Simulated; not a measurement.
# CO on Ag(111): change of the work function, part 2 of 5

How does CO on the fcc site change the work function of Ag(111) as the layer fills?

Plane-wave DFT, PBEsol, built-in PAW (the session's first sound run).

So far, work function, upper face (eV): step 2 (the clean slab) 4.57.

### 3. The covered slab, k-mesh 4×4×1, coverage 0.111 ML

System of this step: CO/Ag(111). The cell holds 38 atoms: 36 Ag, 1 C and 1 O. Cell: a = 8.676 Å, b = 8.676 Å, c = 27.559 Å, α = 90.0°, β = 90.0°, γ = 60.0°. Vacuum lies along c.

The clean slab as it ended is repeated in the plane and the adsorbate is set on one face; the cell's size fixes the coverage, and the k-mesh shrinks with it to keep the sampling density about even. Adsorbate and upper layers relax, since the dipole depends on the height.

input.yaml reads:

```yaml
crystal:
  lattice:
    - [8.6762002052, 1.0e-10, 0.0]
    - [4.3381001025, 7.5138097861, 0.0]
    - [0.0, 0.0, 27.5587936353]
  atoms:
    - { symbol: Ag, position: [0.0, 0.0, 0.3265745271] }
    - { symbol: Ag, position: [0.1111111111, 0.1111111111, 0.4122590688] }
    - { symbol: Ag, position: [0.2222222222, 0.2222222222, 0.4953043347] }
    - { symbol: Ag, position: [0.0, 0.0, 0.5787992095] }
    - { symbol: Ag, position: [0.0, 0.3333333333, 0.3265745271] }
    - { symbol: Ag, position: [0.1111111111, 0.4444444444, 0.4122590688] }
    - { symbol: Ag, position: [0.2222222222, 0.5555555556, 0.4953043347] }
    - { symbol: Ag, position: [0.0, 0.3333333333, 0.5787992095] }
    - { symbol: Ag, position: [0.0, 0.6666666667, 0.3265745271] }
    - { symbol: Ag, position: [0.1111111111, 0.7777777778, 0.4122590688] }
    - { symbol: Ag, position: [0.2222222222, 0.8888888889, 0.4953043347] }
    - { symbol: Ag, position: [0.0, 0.6666666667, 0.5787992095] }
    - { symbol: Ag, position: [0.3333333333, 0.0, 0.3265745271] }
    - { symbol: Ag, position: [0.4444444444, 0.1111111111, 0.4122590688] }
    - { symbol: Ag, position: [0.5555555556, 0.2222222222, 0.4953043347] }
    - { symbol: Ag, position: [0.3333333333, 0.0, 0.5787992095] }
    - { symbol: Ag, position: [0.3333333333, 0.3333333333, 0.3265745271] }
    - { symbol: Ag, position: [0.4444444444, 0.4444444444, 0.4122590688] }
    - { symbol: Ag, position: [0.5555555556, 0.5555555556, 0.4953043347] }
    - { symbol: Ag, position: [0.3333333333, 0.3333333333, 0.5787992095] }
    - { symbol: Ag, position: [0.3333333333, 0.6666666667, 0.3265745271] }
    - { symbol: Ag, position: [0.4444444444, 0.7777777778, 0.4122590688] }
    - { symbol: Ag, position: [0.5555555556, 0.8888888889, 0.4953043347] }
    - { symbol: Ag, position: [0.3333333333, 0.6666666667, 0.5787992095] }
    - { symbol: Ag, position: [0.6666666667, 0.0, 0.3265745271] }
    - { symbol: Ag, position: [0.7777777778, 0.1111111111, 0.4122590688] }
    - { symbol: Ag, position: [0.8888888889, 0.2222222222, 0.4953043347] }
    - { symbol: Ag, position: [0.6666666667, 0.0, 0.5787992095] }
    - { symbol: Ag, position: [0.6666666667, 0.3333333333, 0.3265745271] }
    - { symbol: Ag, position: [0.7777777778, 0.4444444444, 0.4122590688] }
    - { symbol: Ag, position: [0.8888888889, 0.5555555556, 0.4953043347] }
    - { symbol: Ag, position: [0.6666666667, 0.3333333333, 0.5787992095] }
    - { symbol: Ag, position: [0.6666666667, 0.6666666667, 0.3265745271] }
    - { symbol: Ag, position: [0.7777777778, 0.7777777778, 0.4122590688] }
    - { symbol: Ag, position: [0.8888888889, 0.8888888889, 0.4953043347] }
    - { symbol: Ag, position: [0.6666666667, 0.6666666667, 0.5787992095] }
    - { symbol: C, position: [0.1111111111, 0.1111111111, 0.6313336449] }
    - { symbol: O, position: [0.1111111111, 0.1111111111, 0.6734254729] }
kpoints:
  mp_grid: { grid: [4, 4, 1] }
hamiltonian:
  xc: pbesol
scf:
  occupations: { method: fermi_dirac, width: 0.1 }
  convergence: { dr2_threshold: 1.0e-08 }
efield:
  axis: 3
  dipole_correction: true
  ramp_position: 0.97
  ramp_width: 0.06
relax:
  f_tol: 0.02
  max_steps: 60
  constraints:
    - { sites: [0, 1, 4, 5, 8, 9, 12, 13, 16, 17, 20, 21, 24, 25, 28, 29, 32, 33] }
output:
  bader: true
  write_potential: true
  write_density: true
  volumetric_format: npy
```

Command:

```sh
dft run input.yaml --threads 4 --pin off --max-ram 12288MiB --backend cpu --events-out ev --progress --plain --runs-dir out
```

Numbers of over 12 decimals in the logs are rounded to 6 here.

Output:

```text
[...]
Crystal: 38 atoms, lattice volume = 1796.594 Å³
Basis set: ecut = 420 eV, 35175 PW (Γ), exchange–correlation on 120×120×384 points (8 copies of the dense FFT grid, shifted against one another)
Bands: 417, of which v1, the nominal top of the filled ones, is band 347 counted from 1 (346 counted from 0)
Symmetry: 6 space group operations
[...]
k-points: 4 of 16 (time reversal used)
[...]
SCF iter   1: F=—  HF=-271598.763661 eV  |F-HF|=—  |Δ(HF+E_count)|=         —  Δρ=6.05e-3  dr2=1.56e0  ethr=1.77e-3  p=-0.170 e·Å  D=-1.72e-2 V/Å  ΔV_dip=0.47 eV  dr2_dipole=9.83e-2  V_vac-E_F(+/−)=4.98/4.51 eV  ⟨swp⟩=7.2  Hψ=6824  notcnv=0  defer=154
[...]
SCF iter  10: F=-271598.547753 eV  HF=-271598.547753 eV  |F-HF|=5.33e-8  |Δ(HF+E_count)|=   2.38e-7  Δρ=4.38e-7  dr2=4.78e-9  ethr=1.44e-12  p=-0.046 e·Å  D=-4.67e-3 V/Å  ΔV_dip=0.13 eV  dr2_dipole=9.28e-10  V_vac-E_F(+/−)=4.71/4.59 eV  ⟨swp⟩=8.0  Hψ=9774  notcnv=0
SCF 1 converged in 10 iterations: F = -271598.547753 eV  dr2 = 4.78e-9
[...]
relax step   1: F+E_penalty+E_count = -271598.54775300 eV  Δ(F+E_penalty+E_count) = +0.000e0 eV  max|allowed force component| = 5.800e-1 eV/Å  Δτ_max = 0.0000 Å  (10 SCF iters, accepted)
[...]
SCF iter   9: F=-271598.590343 eV  HF=-271598.590343 eV  |F-HF|=3.04e-7  |Δ(HF+E_count)|=   3.57e-7  Δρ=4.87e-7  dr2=6.24e-9  ethr=1.44e-12  p=-0.052 e·Å  D=-5.20e-3 V/Å  ΔV_dip=0.14 eV  dr2_dipole=1.25e-10  V_vac-E_F(+/−)=4.73/4.59 eV  ⟨swp⟩=9.0  Hψ=10231  notcnv=0
SCF 2 converged in 9 iterations: F = -271598.590343 eV  dr2 = 6.24e-9
[...]
relax step   2: F+E_penalty+E_count = -271598.59034308 eV  Δ(F+E_penalty+E_count) = -4.259e-2 eV  max|allowed force component| = 2.320e-1 eV/Å  Δτ_max = 0.0980 Å  (9 SCF iters, accepted)
SCF iter   1: F=—  HF=-271598.598485 eV  |F-HF|=—  |Δ(HF+E_count)|=         —  Δρ=3.69e-4  dr2=1.95e-3  ethr=6.85e-6  p=-0.052 e·Å  D=-5.20e-3 V/Å  ΔV_dip=0.14 eV  dr2_dipole=6.92e-5  V_vac-E_F(+/−)=4.73/4.59 eV  ⟨swp⟩=6.0  Hψ=4399  notcnv=0  defer=49
[...]
SCF iter   7: F=-271598.599705 eV  HF=-271598.599705 eV  |F-HF|=2.25e-7  |Δ(HF+E_count)|=   1.31e-6  Δρ=6.25e-7  dr2=6.06e-9  ethr=1.44e-12  p=-0.049 e·Å  D=-4.91e-3 V/Å  ΔV_dip=0.14 eV  dr2_dipole=1.01e-10  V_vac-E_F(+/−)=4.73/4.59 eV  ⟨swp⟩=7.0  Hψ=10917  notcnv=0
SCF 3 converged in 7 iterations: F = -271598.599705 eV  dr2 = 6.06e-9
[...]
relax step   3: F+E_penalty+E_count = -271598.59970531 eV  Δ(F+E_penalty+E_count) = -9.362e-3 eV  max|allowed force component| = 2.324e-1 eV/Å  Δτ_max = 0.0205 Å  (7 SCF iters, accepted)
[...]
relax step   4: F+E_penalty+E_count = -271598.60113729 eV  Δ(F+E_penalty+E_count) = -1.432e-3 eV  max|allowed force component| = 3.281e-1 eV/Å  Δτ_max = 0.0338 Å  (8 SCF iters, accepted)
SCF iter   1: F=—  HF=-271598.601862 eV  |F-HF|=—  |Δ(HF+E_count)|=         —  Δρ=2.03e-4  dr2=4.96e-4  ethr=2.55e-7  p=-0.038 e·Å  D=-3.84e-3 V/Å  ΔV_dip=0.11 eV  dr2_dipole=9.01e-5  V_vac-E_F(+/−)=4.70/4.59 eV  ⟨swp⟩=5.0  Hψ=5702  notcnv=0  defer=111
[...]
SCF iter   7: F=-271598.601757 eV  HF=-271598.601757 eV  |F-HF|=6.28e-8  |Δ(HF+E_count)|=   4.59e-7  Δρ=2.86e-7  dr2=1.35e-9  ethr=1.44e-12  p=-0.043 e·Å  D=-4.29e-3 V/Å  ΔV_dip=0.12 eV  dr2_dipole=2.89e-12  V_vac-E_F(+/−)=4.71/4.59 eV  ⟨swp⟩=8.0  Hψ=9765  notcnv=0
SCF 5 converged in 7 iterations: F = -271598.601757 eV  dr2 = 1.35e-9
relax step   5: F+E_penalty+E_count = -271598.60175730 eV  Δ(F+E_penalty+E_count) = -6.200e-4 eV  max|allowed force component| = 1.536e-2 eV/Å  Δτ_max = 0.0049 Å  (7 SCF iters, accepted)
NSCF: frozen V_eff on 4 k-points
[...]
WARN: The output density's exchange-correlation potential varies sharply where the density is thin. Do not read a vacuum level from v_tot or v_xc, or from such a field of the output density. On a cell that repeats whose density bears no net charge and no dipole along the vacuum's axis use v_es (v_loc + v_h of the components); under efield.dipole_correction with no amplitude use v_es + v_field, which holds any externa [...]
SCF converged after 7 iterations
Free energy (F): -271598.601757 eV
[...]
Internal energy: -271598.250562 eV  (E = F + TS)
E sigma→0 (E₀):  -271598.426160 eV
Entropy (-TS):   -0.351195 eV (-9.242 meV/atom)
Fermi energy:    2.960466 eV
Dipole field:    D = -0.004286 V/Å  (p = -0.042557 e·Å, saw-weighted, corrected)
Work function:   Φ+ = 4.7120 eV   Φ− = 4.5939 eV
[...]
--- Forces (eV/Å), atoms counted from 1 ---
  atom   1  Ag    -0.01291733    -0.00745783     0.14860422
  atom   2  Ag    -0.00000000     0.00000000    -0.17366039
  atom   3  Ag    -0.00001412    -0.00000815    -0.00001763
  atom   4  Ag     0.00134462     0.00077632     0.00097812
  atom   5  Ag    -0.00000000     0.01491565     0.14860422
  atom   6  Ag    -0.00331249     0.00994397    -0.18552390
  atom   7  Ag    -0.00011275     0.00006509     0.00007660
  atom   8  Ag     0.00000000    -0.00155263     0.00097812
  atom   9  Ag    -0.00906279     0.00523240     0.18388698
  atom  10  Ag    -0.01026798    -0.00210328    -0.18552390
  atom  11  Ag    -0.00000000     0.00001630    -0.00001763
  atom  12  Ag    -0.00001445     0.00000834    -0.00042187
  atom  13  Ag     0.01291733    -0.00745783     0.14860422
  atom  14  Ag     0.00695549    -0.00784069    -0.18552390
  atom  15  Ag     0.00000000    -0.00013019     0.00007660
  atom  16  Ag    -0.00134462     0.00077632     0.00097812
  atom  17  Ag    -0.00090965    -0.00052519     0.18251845
  atom  18  Ag    -0.00000000     0.00000000    -0.20457208
  atom  19  Ag     0.00011275     0.00006509     0.00007660
  atom  20  Ag    -0.00025516    -0.00014732     0.00016711
  atom  21  Ag    -0.00000000     0.00105037     0.18251845
  atom  22  Ag     0.01026798    -0.00210328    -0.18552390
  atom  23  Ag    -0.00016749     0.00009670     0.00030616
  atom  24  Ag    -0.00000000     0.00029463     0.00016711
  atom  25  Ag     0.00000000    -0.01046481     0.18388698
  atom  26  Ag    -0.00695549    -0.00784069    -0.18552390
  atom  27  Ag     0.00001412    -0.00000815    -0.00001763
  atom  28  Ag     0.00000000    -0.00001669    -0.00042187
  atom  29  Ag     0.00090965    -0.00052519     0.18251845
  atom  30  Ag     0.00331249     0.00994397    -0.18552390
  atom  31  Ag     0.00000000    -0.00019340     0.00030616
  atom  32  Ag     0.00025516    -0.00014732     0.00016711
  atom  33  Ag     0.00906279     0.00523240     0.18388698
  atom  34  Ag     0.00000000    -0.00000000    -0.05320020
  atom  35  Ag     0.00016749     0.00009670     0.00030616
  atom  36  Ag     0.00001445     0.00000834    -0.00042187
  atom  37  C      0.00000000     0.00000000     0.01161814
  atom  38  O      0.00000000     0.00000000    -0.01535635
  max |Σ_I F_I| component: 1.99e-5 eV/Å
--- Band table (eV) ---
  k-point 0: bands = [... 343 lower, 1.3093, 2.1532, 2.3735, 2.3735, 2.5441, 2.5441, 2.5632, 3.0183, ... 66 higher]
  k-point 1: bands = [... 343 lower, 1.9018, 2.1017, 2.1921, 2.2869, 2.8384, 3.2828, 3.3437, 3.5794, ... 66 higher]
  k-point 2: bands = [... 343 lower, 2.5992, 2.6513, 2.7936, 2.9411, 3.1724, 3.2464, 3.2616, 3.3548, ... 66 higher]
  k-point 3: bands = [... 343 lower, 2.7378, 2.7500, 2.8703, 3.0832, 3.1680, 3.3850, 3.4031, 3.4612, ... 66 higher]
--- Relaxed structure (5 steps of the walk, 5 accepted, 0 SCFs on fresh bases) ---
  F+E_penalty+E_count = -271598.60175730 eV   max|allowed force component| = 1.536e-2 eV/Å
  atoms:
    - { symbol: Ag, position: [1.1111098030925777e-11, 1.1111098030925777e-11, 0.326575] }
    - { symbol: Ag, position: [0.111111, 0.111111, 0.412259] }
    - { symbol: Ag, position: [0.221716, 0.221716, 0.495523] }
    - { symbol: Ag, position: [-0.00202898, -0.00202898, 0.580792] }
    - { symbol: Ag, position: [1.1111112030448567e-11, 0.333333, 0.326575] }
    - { symbol: Ag, position: [0.111111, 0.444444, 0.412259] }
    - { symbol: Ag, position: [0.222028, 0.555653, 0.495102] }
    - { symbol: Ag, position: [-0.00202898, 0.337391, 0.580792] }
    - { symbol: Ag, position: [-2.2222224060897133e-11, 0.666667, 0.326575] }
    - { symbol: Ag, position: [0.111111, 0.777778, 0.412259] }
    - { symbol: Ag, position: [0.221716, 0.889901, 0.495523] }
    - { symbol: Ag, position: [-0.000166657, 0.666750, 0.578824] }
    - { symbol: Ag, position: [0.333333, 1.1111098030925777e-11, 0.326575] }
    - { symbol: Ag, position: [0.444444, 0.111111, 0.412259] }
    - { symbol: Ag, position: [0.555653, 0.222028, 0.495102] }
    - { symbol: Ag, position: [0.337391, -0.00202898, 0.580792] }
    - { symbol: Ag, position: [0.333333, 0.333333, 0.326575] }
    - { symbol: Ag, position: [0.444444, 0.444444, 0.412259] }
    - { symbol: Ag, position: [0.555653, 0.555653, 0.495102] }
    - { symbol: Ag, position: [0.334399, 0.334399, 0.578261] }
    - { symbol: Ag, position: [0.333333, 0.666667, 0.326575] }
    - { symbol: Ag, position: [0.444444, 0.777778, 0.412259] }
    - { symbol: Ag, position: [0.553767, 0.889783, 0.495810] }
    - { symbol: Ag, position: [0.334399, 0.664536, 0.578261] }
    - { symbol: Ag, position: [0.666667, -2.2222238060419926e-11, 0.326575] }
    - { symbol: Ag, position: [0.777778, 0.111111, 0.412259] }
    - { symbol: Ag, position: [0.889901, 0.221716, 0.495523] }
    - { symbol: Ag, position: [0.666750, -0.000166657, 0.578824] }
    - { symbol: Ag, position: [0.666667, 0.333333, 0.326575] }
    - { symbol: Ag, position: [0.777778, 0.444444, 0.412259] }
    - { symbol: Ag, position: [0.889783, 0.553767, 0.495810] }
    - { symbol: Ag, position: [0.664536, 0.334399, 0.578261] }
    - { symbol: Ag, position: [0.666667, 0.666667, 0.326575] }
    - { symbol: Ag, position: [0.777778, 0.777778, 0.412259] }
    - { symbol: Ag, position: [0.889783, 0.889783, 0.495810] }
    - { symbol: Ag, position: [0.666750, 0.666750, 0.578824] }
    - { symbol: C, position: [0.111111, 0.111111, 0.635841] }
    - { symbol: O, position: [0.111111, 0.111111, 0.678009] }
--- Bader charges: 38 sites ---
  site symbol  charge [e]  shift [e]
     0     Ag     -0.0198     0.0000
     1     Ag      0.0250     0.0000
     2     Ag      0.0045     0.0000
     3     Ag      0.0729     0.0011
     4     Ag     -0.0198     0.0000
     5     Ag      0.0168     0.0000
     6     Ag      0.0191     0.0000
     7     Ag      0.0729     0.0011
     8     Ag     -0.0166     0.0000
     9     Ag      0.0168     0.0000
    10     Ag      0.0045     0.0000
    11     Ag     -0.0182     0.0000
    12     Ag     -0.0198     0.0000
    13     Ag      0.0168     0.0000
    14     Ag      0.0191     0.0000
    15     Ag      0.0729     0.0011
    16     Ag     -0.0187     0.0000
    17     Ag      0.0165     0.0000
    18     Ag      0.0191     0.0000
    19     Ag     -0.0152     0.0000
    20     Ag     -0.0187     0.0000
    21     Ag      0.0168     0.0000
    22     Ag      0.0105     0.0000
    23     Ag     -0.0152     0.0000
    24     Ag     -0.0167     0.0000
    25     Ag      0.0168     0.0000
    26     Ag      0.0045     0.0000
    27     Ag     -0.0182     0.0000
    28     Ag     -0.0187     0.0000
    29     Ag      0.0168     0.0000
    30     Ag      0.0105     0.0000
    31     Ag     -0.0152     0.0000
    32     Ag     -0.0166     0.0000
    33     Ag      0.0136     0.0000
    34     Ag      0.0105     0.0000
    35     Ag     -0.0182     0.0000
    36      C      0.8561     0.0018
    37      O     -1.0674     0.0049
  estimated error of the sums over rays = 2.9e-4 e
```

Elapsed: 11 min, on 4 threads of Arm Neoverse V1, shared host; peak memory 8.4 GiB; 44 min of CPU time.

Relaxation path:

```csv
step,energy less that of the first step (eV),largest force component (eV/Å)
1,0.0000,0.5800
2,-0.0426,0.2320
3,-0.0520,0.2324
4,-0.0534,0.3281
5,-0.0540,0.0154
```

The run keeps the 6 symmetry operations that it works with, so distortions that break them were not tested.

The atoms that moved most (Å):

```csv
atom,dx,dy,dz,length
O38,0.000,0.000,0.126,0.126
C37,0.000,0.000,0.124,0.124
Ag4,-0.026,-0.015,0.055,0.063
Ag16,0.026,-0.015,0.055,0.063
Ag8,0.000,0.030,0.055,0.063
Ag32,-0.014,0.008,-0.015,0.022
Ag24,0.000,-0.016,-0.015,0.022
Ag20,0.014,0.008,-0.015,0.022
```

Final coordinates:

```xyz
38
Lattice="8.6762 0.0000 0.0000 4.3381 7.5138 0.0000 0.0000 0.0000 27.5588" Properties=species:S:1:pos:R:3
Ag    0.0000    0.0000    9.0000
Ag    1.4460    0.8349   11.3614
Ag    2.8855    1.6659   13.6560
Ag   -0.0264   -0.0152   16.0059
Ag    1.4460    2.5046    9.0000
Ag    2.8921    3.3395   11.3614
Ag    4.3368    4.1751   13.6444
Ag    1.4460    2.5351   16.0059
Ag    2.8921    5.0092    9.0000
Ag    4.3381    5.8441   11.3614
Ag    5.7841    6.6865   13.6560
Ag    2.8910    5.0098   15.9517
Ag    2.8921    0.0000    9.0000
Ag    4.3381    0.8349   11.3614
Ag    5.7841    1.6683   13.6444
Ag    2.9185   -0.0152   16.0059
Ag    4.3381    2.5046    9.0000
Ag    5.7841    3.3395   11.3614
Ag    7.2314    4.1751   13.6444
Ag    4.3520    2.5126   15.9362
Ag    5.7841    5.0092    9.0000
Ag    7.2302    5.8441   11.3614
Ag    8.6646    6.6857   13.6639
Ag    5.7841    4.9932   15.9362
Ag    5.7841    0.0000    9.0000
Ag    7.2302    0.8349   11.3614
Ag    8.6828    1.6659   13.6560
Ag    5.7841   -0.0013   15.9517
Ag    7.2302    2.5046    9.0000
Ag    8.6762    3.3395   11.3614
Ag   10.1222    4.1609   13.6639
Ag    7.2163    2.5126   15.9362
Ag    8.6762    5.0092    9.0000
Ag   10.1222    5.8441   11.3614
Ag   11.5799    6.6857   13.6639
Ag    8.6773    5.0098   15.9517
C     1.4460    0.8349   17.5230
O     1.4460    0.8349   18.6851
```

This step gave:

* energy at zero smearing: -271598.4262 eV
* work function, upper face: 4.712 eV
* work function, lower face: 4.594 eV
* dipole along the normal: -0.04256 e·Å
* step between the vacuum levels: 0.1181 eV

Running mean over 2.361 Å of the planar mean; the ramp of the sawtooth is left out. Table of electron's electrostatic potential energy less the Fermi level by z:

z (Å), electron's electrostatic potential energy less the Fermi level (eV) and a bar from the least value:
```
        4       4.59 ##############################
        5       4.59 ##############################
        6       4.53 #############################
        7       3.64 ###########################
        8      -2.11 ###########
        9      -5.71 ##
       10      -5.88 #
       11      -5.93 #
       12      -6.23 
       13      -6.23 
       14      -6.06 #
       15      -6.27 
       16      -5.93 #
       17      -2.59 ##########
       18       2.67 ########################
       19       3.97 ############################
       20       4.52 #############################
       21       4.71 ##############################
       22       4.71 ##############################
       23       4.71 ##############################
       24       4.71 ##############################
```

The relaxation took 5 steps and lowered the energy by 0.054 eV; the largest force on the free atoms ends at 0.015 eV/Å.

The covered face has 4.71 eV, +0.15 eV against the clean one; the bare back face has moved by +0.00 eV, a measure of how thin the slab is.

(Part 2 of 5 ends here.)

[Logs are printed without paths, hosts, clocks, repeated set-up lines and the standing remarks that a program may print on its own settings, such as how far it seeks lower states.]

[Hosts, paths, dates, database ids (printed as entryN), source tags and the programs' standing remarks are cut or masked in the printed files.]

[Maps of the electrostatic potential energy from the program leave out the sawtooth potential of an applied field or a dipole correction, so their vacuum need not be flat; planar profiles and work functions include it.]
